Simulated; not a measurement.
Records of electronic-structure calculations.

```
! title: Photoemission of Si(111) with SiHCl2 on 25 % of the top atoms and H on the rest
! method: DFT, PBE, plane-wave PAW, default files, scalar-relativistic
! program: unnamed code
! settings of one run: cutoff 420 eV, 3×3×1 k-mesh, Fermi-Dirac occupations, smearing width 0.02 eV, photon energies (21.2, 40.8, 100, 1486.7, 9251.7) eV, gaussian fwhm 0.3 eV, lorentzian fwhm at zero 0.1 eV, lorentzian slope 0.05 eV per eV, sample temperature 300 K, light linear, analyser angle 10 deg from the beam (unpolarised) or the polarisation (linear), emission gaussian fwhm 0.2 eV, emission angle 45 deg from the normal, DOS method Gaussian, spectral half width 0.08 eV, supercell matrix ([2, 0, 0], [0, 2, 0], [0, 0, 1]), paw, dipole on, PAW set soft 2
! cost: 2 runs, 9.1 min in all on 4 threads of Arm Neoverse V1, shared host (the runs of this entry)
! notes: The program’s warnings: xc potential rough in thin density. The Cl 3p share drops to 7 % at 40.8 eV: its radial node makes the dipole matrix element pass through a Cooper minimum near there. The affinity uses the Kohn–Sham gap, which is too small, so the true affinity is lower and the true ionisation potential usually higher.
! ionisation potential: 5.31 eV (upper face; lower face 4.69 eV)
! electron affinity (Kohn–Sham): 4.18 eV (slab's lowest empty level against the upper vacuum)
! Si core shifts among the listed atoms, from the last listed one: +0.00 to +2.20 eV
CELL_PARAMETERS angstrom
7.67918 0.00000 0.00000
3.83959 6.65036 0.00000
0.00000 0.00000 25.36848
ATOMIC_POSITIONS crystal
Cl 0.16421 0.10494 0.74102
Cl 0.73158 0.10355 0.74093
H 0.12212 0.75740 0.72426
Si 0.01453 0.97163 0.70704
H 0.50393 0.99266 0.67058
H 0.99844 0.50523 0.67181
H 0.49644 0.50506 0.67182
Si 0.99970 0.00071 0.61392
Si 0.50087 0.99841 0.61167
Si 0.00027 0.50128 0.61263
Si 0.49850 0.50123 0.61264
Si 0.83275 0.33455 0.58295
Si 0.33358 0.33287 0.58223
Si 0.83409 0.83366 0.58163
Si 0.33237 0.83365 0.58164
Si 0.83362 0.33276 0.48948
Si 0.33334 0.33335 0.48908
Si 0.83409 0.83356 0.48864
Si 0.33239 0.83357 0.48865
Si 0.16642 0.16703 0.45746
Si 0.66657 0.16704 0.45746
Si 0.16698 0.66611 0.45722
Si 0.66680 0.66641 0.45769
Si 0.16667 0.16667 0.36438
Si 0.66667 0.16667 0.36438
Si 0.16667 0.66667 0.36438
Si 0.66667 0.66667 0.36438
Si 0.00000 0.00000 0.33348
Si 0.50000 0.00000 0.33348
Si 0.00000 0.50000 0.33348
Si 0.50000 0.50000 0.33348
H 0.00000 0.00000 0.27593
H 0.50000 0.00000 0.27593
H 0.00000 0.50000 0.27593
H 0.50000 0.50000 0.27593
```

[Logs are printed without paths, hosts, clocks, repeated set-up lines and the standing remarks that a program may print on its own settings, such as how far it seeks lower states.]

[Hosts, paths, dates, database ids (printed as entryN), source tags and the programs' standing remarks are cut or masked in the printed files.]

[Maps of the electrostatic potential energy from the program leave out the sawtooth potential of an applied field or a dipole correction, so their vacuum need not be flat; work functions include it.]
